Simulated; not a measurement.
# ScI3 (model cell, started as ReO3 type): from the cell to its phonons, part 2 of 2

How does ScI3 (model cell, started as ReO3 type) vibrate, and is this structure a minimum?

DFT PBEsol, scalar-relativistic, plane waves, PAW.

So far. Step 4 (A first phonon run): The highest optical mode at Γ without the field comes at 134.8 cm⁻¹, but the log warns of the mesh: “the force constants stand on the 4×4×4 k-mesh, whose period is 11.03 times the interband length at k = (0.0000, 0.0000, 0.0000), direct gap 1.657 eV, under 14: take them and everything formed from them as unconverged”. The relaxed cell has a = 5.676 Å (conventional setting).

The structure was built from a prototype and need not be the compound's stable phase.

## 6. Linear response at the zone centre

The zone centre comes first: it holds the modes that light can see, as far as symmetry allows. The response to a homogeneous field gives the Born charges and the dielectric tensor, and its change with displacement the Raman tensors.

The input, input.yaml:

```yaml
crystal:
  lattice:
    - [5.6762507146, 0.0, 0.0]
    - [0.0, 5.6762507146, 0.0]
    - [0.0, 0.0, 5.6762507146]
  atoms:
    - { symbol: Sc, position: [0.0, 0.0, 0.0] }
    - { symbol: I, position: [0.5, 0.0, 0.0] }
    - { symbol: I, position: [0.0, 0.5, 0.0] }
    - { symbol: I, position: [0.0, 0.0, 0.5] }
kpoints:
  mp_grid: { grid: [6, 6, 6] }
hamiltonian:
  xc: pbesol
scf:
  occupations: { method: fixed }
output:
  eigenvalues: true
phonons:
  method: dfpt
  dielectric: true
  rigid_motions: translations
  raman: true
```

Command:

```console
$ dft run input.yaml --threads 4 --pin off --max-ram 7168MiB --backend cpu --events-out ev --progress --plain --runs-dir out
```

Numbers of over 12 decimals in the logs are rounded to 6 here.

Output:

```text
[...]
Crystal: 4 atoms, lattice volume = 182.888 Å³
Basis set: ecut = 420 eV, 3575 PW (Γ), exchange–correlation on 80×80×80 points (8 copies of the dense FFT grid, shifted against one another)
Bands: 38, of which v1, the nominal top of the filled ones, is band 31 counted from 1 (30 counted from 0)
Symmetry: 48 space group operations
k-points: 80 of 216 (irreducible under 2 space group operations, time reversal used)
[...]
SCF iter   1: F=—  HF=-24412.445071 eV  |F-HF|=—  |Δ(HF+E_count)|=         —  Δρ=2.31e-3  dr2=1.51e-2  ethr=1.77e-3  ⟨swp⟩=5.0  Hψ=10924  notcnv=0  defer=305
[...]
SCF iter  10: F=-24412.441837 eV  HF=-24412.441837 eV  |F-HF|=1.46e-11  |Δ(HF+E_count)|=  8.73e-11  Δρ=3.53e-8  dr2=4.50e-12  ethr=1.00e-12  ⟨swp⟩=17.6  Hψ=20429  notcnv=0
SCF 1 converged in 10 iterations: F = -24412.441837 eV  dr2 = 4.50e-12
[...]
Bands: 32, of which v1, the nominal top of the filled ones, is band 31 counted from 1 (30 counted from 0)
k-points: 20
[...]
Eigensolver: Dense (20 Hₖ)
SCF iter   1: F=—  HF=-24412.421620 eV  |F-HF|=—  |Δ(HF+E_count)|=         —  Δρ=4.76e-5  dr2=1.99e-6  ethr=1.00e-1
[...]
SCF iter   7: F=-24412.421624 eV  HF=-24412.421624 eV  |F-HF|=4.73e-11  |Δ(HF+E_count)|=  7.28e-11  Δρ=8.12e-8  dr2=3.62e-11  ethr=1.00e-12
SCF 1 converged in 7 iterations: F = -24412.421624 eV  dr2 = 3.62e-11
[...]
SCF converged after 10 iterations
Free energy (F): -24412.441837 eV
[...]
Internal energy: -24412.441837 eV  (E = F + TS)
E sigma→0 (E₀):  -24412.441837 eV
Fermi energy:    3.370011 eV
[...]
--- Band table (eV; the first three rows and the last of 80) ---
  k-point 0: bands = [... 27 lower, 2.4247, 2.7970, 2.7970, 2.7970, 4.4623, 4.4623, 4.4623, 5.2475, ... 3 higher]
  k-point 1: bands = [... 27 lower, 2.3735, 2.3807, 2.7022, 2.7022, 4.4665, 4.7774, 4.7774, 5.2482, ... 3 higher]
  k-point 2: bands = [... 27 lower, 1.8362, 2.2758, 2.6627, 2.6627, 4.4750, 5.2495, 5.2871, 5.2871, ... 3 higher]
  k-point 79: bands = [... 27 lower, 0.6036, 3.3700, 3.3700, 3.3700, 5.7361, 5.7361, 5.7361, 8.0551, ... 3 higher]
[...]
ASR residual: 8.800e-5 → 0.000e0 eV/Å²; symmetrization residual: 1.857e-5 eV/Å²
  ASR residual per site (eV/Å²): 8.80e-5 2.81e-5 2.81e-5 2.81e-5
[...]
ε∞ (high-frequency dielectric tensor):
        6.005416     0.000000     0.000000
        0.000000     6.005416    -0.000000
        0.000000    -0.000000     6.005416
  ε⁰ (static dielectric tensor: ions relaxed, cell fixed):
       53.664177    -0.000000     0.000000
       -0.000000    53.664177    -0.000000
        0.000000    -0.000000    53.664177
  ε⁰ − ε∞ (ionic part):
       47.658761    -0.000000     0.000000
       -0.000000    47.658761    -0.000000
        0.000000    -0.000000    47.658761
[...]
Born effective charges Z* (e; rows j = field, columns β = displacement):
    site 0:
         5.74239   -0.00000   -0.00000
        -0.00000    5.74239    0.00000
         0.00000    0.00000    5.74239
    site 1:
        -4.71655   -0.00000   -0.00000
        -0.00000   -0.51292    0.00000
         0.00000    0.00000   -0.51292
    site 2:
        -0.51292    0.00000   -0.00000
         0.00000   -4.71655    0.00000
         0.00000    0.00000   -0.51292
    site 3:
        -0.51292    0.00000    0.00000
        -0.00000   -0.51292    0.00000
         0.00000    0.00000   -4.71655
  Z* charge neutrality: 1.587e-3 e pre-enforcement
[...]
optical modes at Γ without the LO–TO term, one row a degenerate level:
      ω (cm⁻¹)  modes    IR ((D/Å)²/amu)  static Raman (Å⁴/amu)  depolarisation
         31.49      3             0.0000                 0.0000               —
         38.71      3            14.5656                 0.0000               —
        138.35      3            48.6211                 0.0000               —
  optical modes at Γ + LO–TO along q̂ = [1.0000, 0.0000, 0.0000]:
      ω (cm⁻¹)  modes    IR ((D/Å)²/amu)  static Raman (Å⁴/amu)  depolarisation
         31.49      3             0.0000                 0.0000               —
         38.71      2             9.7104                 0.0000               —
         67.03      1             0.4298                 0.0000               —
        138.35      2            32.4141                 0.0000               —
        238.85      1            20.6324                 0.0000               —
  optical modes at Γ + LO–TO along q̂ = [0.0000, 1.0000, 0.0000]:
      ω (cm⁻¹)  modes    IR ((D/Å)²/amu)  static Raman (Å⁴/amu)  depolarisation
         31.49      3             0.0000                 0.0000               —
         38.71      2             9.7104                 0.0000               —
         67.03      1             0.4298                 0.0000               —
        138.35      2            32.4141                 0.0000               —
        238.85      1            20.6324                 0.0000               —
  optical modes at Γ + LO–TO along q̂ = [0.0000, 0.0000, 1.0000]:
      ω (cm⁻¹)  modes    IR ((D/Å)²/amu)  static Raman (Å⁴/amu)  depolarisation
         31.49      3             0.0000                 0.0000               —
         38.71      2             9.7104                 0.0000               —
         67.03      1             0.4298                 0.0000               —
        138.35      2            32.4141                 0.0000               —
        238.85      1            20.6324                 0.0000               —
```

It took 2.2 min on 4 threads of Intel Xeon 6975P-C (Granite Rapids), shared host; peak memory 2.4 GiB.

The column dr2 measures how far the density is from self-consistency, as an energy; F and HF (Harris–Foulkes) agree once it is small.

This step gave:

```
sum-rule residual before enforcement                    : 8.80e-5 eV/Å²
miss of the charge sum rule                             : 0.001587 e
estimated error of the dielectric tensor                : 0.01700
estimated error of the Born charges                     : 0.01998 e
highest optical mode at the zone centre (no LO-TO term) : 138.3 cm⁻¹
lowest optical zone-centre mode                         : 31.49 cm⁻¹
mean high-frequency dielectric constant                 : 6.005
largest Born charge (third of the trace)                : 5.742 e
mean static dielectric constant                         : 53.66
top of the zone-centre spectrum with the field          : 238.8 cm⁻¹
```

Without the LO-TO term. Patterns of degenerate modes are one choice out of their space. The modes at Γ (shares of kinetic energy by element, %):

```
mode  frequency (cm⁻¹)  symmetry  Sc %  I %
   1               0.0  acoustic    11   89
   2               0.0  acoustic    11   89
   3               0.0  acoustic    11   89
   4              31.5       T2u     0  100
   5              31.5       T2u     0  100
   6              31.5       T2u     0  100
   7              38.7       T1u    48   52
   8              38.7       T1u    48   52
   9              38.7       T1u    48   52
  10             138.3       T1u    41   59
  11             138.3       T1u    41   59
  12             138.3       T1u    41   59
```

Displacements in mode 5 (31.5 cm⁻¹), the largest set to 1:
```
Sc1  0.00  0.00  0.00
I2   0.00 -1.00  0.07
I3  -0.04  0.00 -0.07
I4   0.04  1.00  0.00
```

Displacements in mode 12 (138.3 cm⁻¹), the largest set to 1:
```
Sc1  0.00 -0.03 -1.00
I2   0.00  0.00 -0.16
I3   0.00  0.02 -0.16
I4   0.00  0.00  0.67
```

Optical modes at the zone centre, without and with the macroscopic field of the longitudinal modes; each column is sorted by frequency, so a row need not hold one and the same mode. Modes with and without the field, by row:

```
rank among optical modes  no field (cm⁻¹)  q along (1, 0, 0) (cm⁻¹)
                       1             31.5                      31.5
                       2             31.5                      31.5
                       3             31.5                      31.5
                       4             38.7                      38.7
                       5             38.7                      38.7
                       6             38.7                        67
                       7            138.3                     138.3
                       8            138.3                     138.3
                       9            138.3                     238.8
```

Born charge (rows field, columns displacement) (e), principal values of the symmetric part by kind of site:

```
atom  atoms with these values    low  middle   high   mean
 Sc1                        1   5.74    5.74   5.74   5.74
  I2                        3  -4.72   -0.51  -0.51  -1.91
```

In full for I2:

```
-4.72  0.00  0.00
 0.00 -0.51  0.00
 0.00  0.00 -0.51
```

High-frequency dielectric tensor:

```
6.01 0.00 0.00
0.00 6.01 0.00
0.00 0.00 6.01
```

Static dielectric tensor (ions relaxed, fixed cell):

```
53.66  0.00  0.00
 0.00 53.66  0.00
 0.00  0.00 53.66
```

Transverse modes. Infrared lines, with heights relative to the strongest:

```
position (cm⁻¹)  label  relative intensity
             32    T2u                 0.0
             39    T1u                  30
            138    T1u                 100
```

Before it was imposed, the acoustic sum rule was missed by 8.8e-5 eV/Å² and the charge sum rule by 0.0016 e. Small misses are needed for a sound result but don't prove that mesh and cutoff are converged. Against the first mesh the highest mode moved by +3.6 cm⁻¹. The lowest optical mode is real, 31.5 cm⁻¹.

## 7. The dispersion

Stability and thermal properties need the whole zone. Linear response on a 2×2×2 q mesh gives force constants as far as a supercell of that size would, and the tensors from the zone-centre run are typed in so that the long-range dipole term is interpolated apart.

input.yaml, the sections that differ from step 6:

```yaml
phonons:
  method: dfpt
  qmesh: [2, 2, 2]
  temperatures: { t_max: 1000, t_step: 50 }
  qpath:
    path:
      - [[0.0, 0.0, 0.0], [0.0, 0.5, 0.0], [0.5, 0.5, 0.0], [0.0, 0.0, 0.0], [0.5, 0.5, 0.5], [0.0, 0.5, 0.0]]
      - [[0.5, 0.5, 0.5], [0.5, 0.5, 0.0]]
    npoints: 10
  non_analytic_term:
    high_frequency_dielectric_tensor: [[6.0054, 0.0, 0.0], [0.0, 6.0054, 0.0], [0.0, 0.0, 6.0054]]
    born_effective_charges:
      - { species: Sc, tensor: [[5.7424, 0.0, 0.0], [0.0, 5.7424, 0.0], [0.0, 0.0, 5.7424]] }
      - { species: I, tensor: [[-4.7165, 0.0, 0.0], [0.0, -0.5129, 0.0], [0.0, 0.0, -0.5129]] }
      - { species: I, tensor: [[-0.5129, 0.0, 0.0], [0.0, -4.7165, 0.0], [0.0, 0.0, -0.5129]] }
      - { species: I, tensor: [[-0.5129, 0.0, 0.0], [0.0, -0.5129, 0.0], [0.0, 0.0, -4.7165]] }
    source: "zone-centre run at this cell"
# crystal, kpoints, hamiltonian, scf, output: as in step 6
```

Output:

```text
[...]
Crystal: 4 atoms, lattice volume = 182.888 Å³
Basis set: ecut = 420 eV, 3575 PW (Γ), exchange–correlation on 80×80×80 points (8 copies of the dense FFT grid, shifted against one another)
Bands: 38, of which v1, the nominal top of the filled ones, is band 31 counted from 1 (30 counted from 0)
Symmetry: 48 space group operations
k-points: 20 of 216
[...]
SCF iter   1: F=—  HF=-24412.445090 eV  |F-HF|=—  |Δ(HF+E_count)|=         —  Δρ=2.31e-3  dr2=1.51e-2  ethr=1.77e-3  ⟨swp⟩=5.0  Hψ=2727  notcnv=0  defer=78
[...]
SCF iter  10: F=-24412.441837 eV  HF=-24412.441837 eV  |F-HF|=7.28e-12  |Δ(HF+E_count)|=  5.09e-11  Δρ=3.51e-8  dr2=4.60e-12  ethr=1.00e-12  ⟨swp⟩=15.2  Hψ=5255  notcnv=0
SCF 1 converged in 10 iterations: F = -24412.441837 eV  dr2 = 4.60e-12
[...]
NSCF: frozen V_eff on 20 k-points
[...]
DFPT response loops at q = (0, 0, 0) (fractional): preconditioner auto → none (the input reference at scf.mixing.eps_inf says where Resta's filter doesn't serve); β = 0.50; Broyden in place of MSR1
[...]
SCF converged after 10 iterations
Free energy (F): -24412.441837 eV
[...]
Internal energy: -24412.441837 eV  (E = F + TS)
E sigma→0 (E₀):  -24412.441837 eV
Fermi energy:    3.370011 eV
[...]
--- Band table (eV; the first three rows and the last of 20) ---
  k-point 0: bands = [... 27 lower, 2.4247, 2.7970, 2.7970, 2.7970, 4.4623, 4.4623, 4.4623, 5.2475, ... 3 higher]
  k-point 1: bands = [... 27 lower, 2.3735, 2.3807, 2.7022, 2.7022, 4.4665, 4.7774, 4.7774, 5.2482, ... 3 higher]
  k-point 2: bands = [... 27 lower, 1.8362, 2.2758, 2.6627, 2.6627, 4.4750, 5.2495, 5.2871, 5.2871, ... 3 higher]
  k-point 19: bands = [... 27 lower, 0.6036, 3.3700, 3.3700, 3.3700, 5.7361, 5.7361, 5.7361, 8.0551, ... 3 higher]
--- Phonons (Γ-DFPT): 3 representative perturbations + reference (Σ response iterations 9) ---
  ASR residual: 9.745e-5 → 0.000e0 eV/Å²; symmetrization residual: 1.864e-5 eV/Å²
  ASR residual per site (eV/Å²): 9.74e-5 3.97e-5 3.97e-5 3.97e-5
[...]
--- Phonons (arbitrary-q DFPT): 4 irreducible q on the 2×2×2 mesh ---
  q = [0.0000, 0.0000, 0.0000] (star 1, of the zone-centre solve; hermiticity 7.69e-6, symmetrization 3.06e-11): -0.00 -0.00 0.00 31.49 31.49 31.49 38.71 38.71 38.71 138.35 138.35 138.35
  q = [0.0000, 0.0000, -0.5000] (star 3, 7 solved perturbations in 400 linear systems a pass and spin channel, the states on 64 of 216 k-point pairs; hermiticity 4.61e-6, symmetrization 7.61e-12): 23.28 23.28 34.30 41.31 41.31 42.41 47.00 47.00 138.68 138.68 141.35 208.01
[...]
sum rule: each row above includes the acoustic sum rule's correction from the zone centre's row sums; it moved no ω² by more than (0.77 cm⁻¹)²
  mesh force constants: q→R imaginary residual 3.51e-46; ASR residual 9.745e-5 → 0.000e0 eV/Å²; symmetrization residual 9.770e-15 eV/Å²
  interpolated dispersion: 63 rows × 12 modes
  density of states and harmonic sums: on the 12×12×12 q-mesh, interpolated from the force constants of a 2×2×2 supercell (with the dipole–dipole term of supplied tensors)
  largest difference from the sums on the solved wave vectors: F 3.32e-2 eV, S 4.93e-5 and C_V 1.59e-5 eV/K
  zero-point energy: 0.063168 eV/cell   skipped modes (ω ≤ 0): 84, of them read as no rigid motion or as one in doubt: 81 (9.375e-1 modes/cell left out, lowest -29.69 cm⁻¹)   left out of the sums: 7.83e-2 of the cell's modes: C_V's classical limit lies that fraction below 3 k_B per atom; for a crystal, a wire or a layer, F and S can be off by more, and a phonons.interpolated_qmesh denser along its periods is the remedy for the sampling
```

Wall time 93 s (4 threads); peak memory 1.5 GiB.

This step gave:

```
sum-rule residual before enforcement                    : 9.74e-5 eV/Å²
lowest frequency on the path                            : -29.69 cm⁻¹
highest frequency on the path or at a solved wavevector : 238.8 cm⁻¹
lowest mode on the q mesh (acoustic modes at Γ apart)   : -29.69 cm⁻¹
```

Frequencies (cm⁻¹) solved at each irreducible wavevector; negative means imaginary. Frequencies by wavevector, by row:

```
q in reciprocal lattice units  star  mode 1  mode 2  mode 3  mode 4  mode 10  mode 11  mode 12
                        0 0 0     1       0       0       0    31.5    138.3    138.3    138.3
                     0 0 -0.5     3    23.3    23.3    34.3    41.3    138.7    141.3      208
                  0 -0.5 -0.5     3   -29.7    38.7    38.7    41.2    150.5    214.3    214.3
               -0.5 -0.5 -0.5     1   -29.7   -29.7   -29.7    61.8      222      222      222
```

Interpolated from a 2×2×2 q mesh, with the LO-TO term (at Γ the limit along the path; where Γ stands inside the path, tables give the limit on arrival). Phonon branches along the path, in cm⁻¹:

```
    point  branch 1  branch 2  branch 3  branch 4  branch 9  branch 10  branch 11  branch 12
        Γ         0         0         0        32        67        138        138        239
  halfway        19        19        33        35       101        138        138        227
        X        23        23        34        41       139        139        141        208
  halfway       -12        33        33        39       130        139        184        209
        M       -30        39        39        41       139        150        214        214
  halfway        11        29        32        36       108        139        154        221
        Γ         0         0         0        32        67        138        138        239
  halfway        11        11        13        50       115        161        161        218
        R       -30       -30       -30        62       159        222        222        222
  halfway       -14        -8        12        50       131        169        195        213
        X        23        23        34        41       139        139        141        208
jump to R       -30       -30       -30        62       159        222        222        222
  halfway       -30       -11       -11        56       145        185        218        218
        M       -30        39        39        41       139        150        214        214
```

Tetrahedra on a 12×12×12 mesh, mean over bins of 5 cm-1. Interpolated from a 2×2×2 q mesh. Phonon density of states against wavenumber; read off at these points:

wavenumber (cm⁻¹), phonon density of states (1/cm⁻¹/cell) and a bar:
```
      -28      0.035 #######
      -12      0.028 ######
       -2      0.018 ####
       12      0.029 ######
       22      0.107 ########################
       28      0.119 ##########################
       38      0.110 ########################
       48      0.124 ###########################
       58      0.136 ##############################
       62      0.069 ###############
       72      0.021 ####
       88      0.038 ########
       98      0.102 ######################
      112      0.011 ##
      122      0.035 ########
      138      0.087 ###################
      148      0.040 #########
      162      0.021 ####
      172      0.018 ####
      188      0.016 ###
      198      0.016 ###
      212      0.087 ###################
      222      0.022 #####
      238      0.001
```

The partial phonon density of states has structure finer than the step of the table below, so its rows give means over 10 cm⁻¹, whole bins alone (the curve runs from -38.8 to 254 cm⁻¹). Peaks (cm⁻¹: height): I -24.1: 0.0449, -14.9: 0.0543, 16.5: 0.122, 29.4: 0.132, 38.6: 0.118, 97.6: 0.0966, 140.0: 0.0561; Sc 64.4: 0.0244, 88.4: 0.0169, 140.0: 0.0489, 215.7: 0.0937.

Phonopy on the run's constants, 11x11x11 mesh, Gaussian sigma 2.1 cm-1. Interpolated from a 2×2×2 q mesh. Table of partial phonon density of states by wavenumber; means over each step; values in 1/cm⁻¹/cell:

```
wavenumber (cm⁻¹)        I       Sc
              -30   0.0204        0
              -20   0.0348        0
              -10   0.0243   3.0e-7
                0  0.00573   3.3e-5
               10   0.0219   2.5e-4
               20   0.0960   7.9e-4
               30    0.111   7.5e-4
               40    0.110  0.00485
               50    0.113   0.0104
               60   0.0916   0.0155
               70   0.0124  0.00806
               80  0.00850  0.00308
               90   0.0563  0.00994
              100   0.0513  0.00165
              110  0.00985  0.00226
              120   0.0209  0.00525
              130   0.0221  0.00780
              140   0.0418   0.0346
              150   0.0176   0.0186
              160  0.00751   0.0156
              170  0.00514   0.0129
              180  0.00199   0.0129
              190  0.00254   0.0153
              200   7.5e-4   0.0134
              210  0.00327   0.0520
              220  0.00662   0.0467
              230  0.00236  0.00658
              240   3.6e-4   9.2e-4
```

Symmetry leaves 4 wavevectors to solve. The lowest mode among them, the acoustic zeros apart, lies at q = (0, -0.5, -0.5) and is imaginary, 29.7i cm⁻¹, so the energy falls along it.

## 8. Summary of results

```json
{
  "space group after relaxation (within 0.01 Å)": "Pm-3m",
  "volume per atom": "45.7 Å³",
  "gap on the k-mesh": "1.09 eV",
  "highest optical mode at the zone centre (no LO-TO term)": "138 cm⁻¹",
  "top of the zone-centre spectrum with the field": "239 cm⁻¹",
  "lowest optical zone-centre mode": "31.5 cm⁻¹",
  "mean high-frequency dielectric constant": "6.01",
  "mean static dielectric constant": "53.7",
  "largest Born charge (third of the trace)": "5.74 e",
  "lowest mode on the q mesh (acoustic modes at Γ apart)": "-29.7 cm⁻¹",
  "highest frequency on the path or at a solved wavevector": "239 cm⁻¹",
  "imaginary modes on the 2×2×2 q mesh": "yes"
}
```

In words: Modes are clearly imaginary (beyond 10i cm⁻¹) at 2 of the 4 irreducible wavevectors, most at q = (0, -0.5, -0.5) (29.7i cm⁻¹), so this structure is not a minimum of the energy. Without the field, the optical modes at Γ span 31 to 138 cm⁻¹. With the macroscopic field of the longitudinal modes the top of the zone-centre spectrum lies at 239 cm⁻¹, against 138 cm⁻¹ without it. Lattice motion raises the mean dielectric constant from 6.005 to 53.66. The strongest infrared line is at 138 cm⁻¹. No mode is Raman active to first order. Spin-orbit coupling is left out, which can matter for the heavy elements here. The starting cell was built on a prototype and not taken from a measurement, so the phase need not exist. These are harmonic frequencies at zero temperature: anharmonic shifts, linewidths and thermal expansion are left out.

[Logs are printed without paths, hosts, clocks, repeated set-up lines and the standing remarks that a program may print on its own settings, such as how far it seeks lower states.]

[Hosts, paths, dates, database ids (printed as entryN), source tags and the programs' standing remarks are cut or masked in the printed files.]
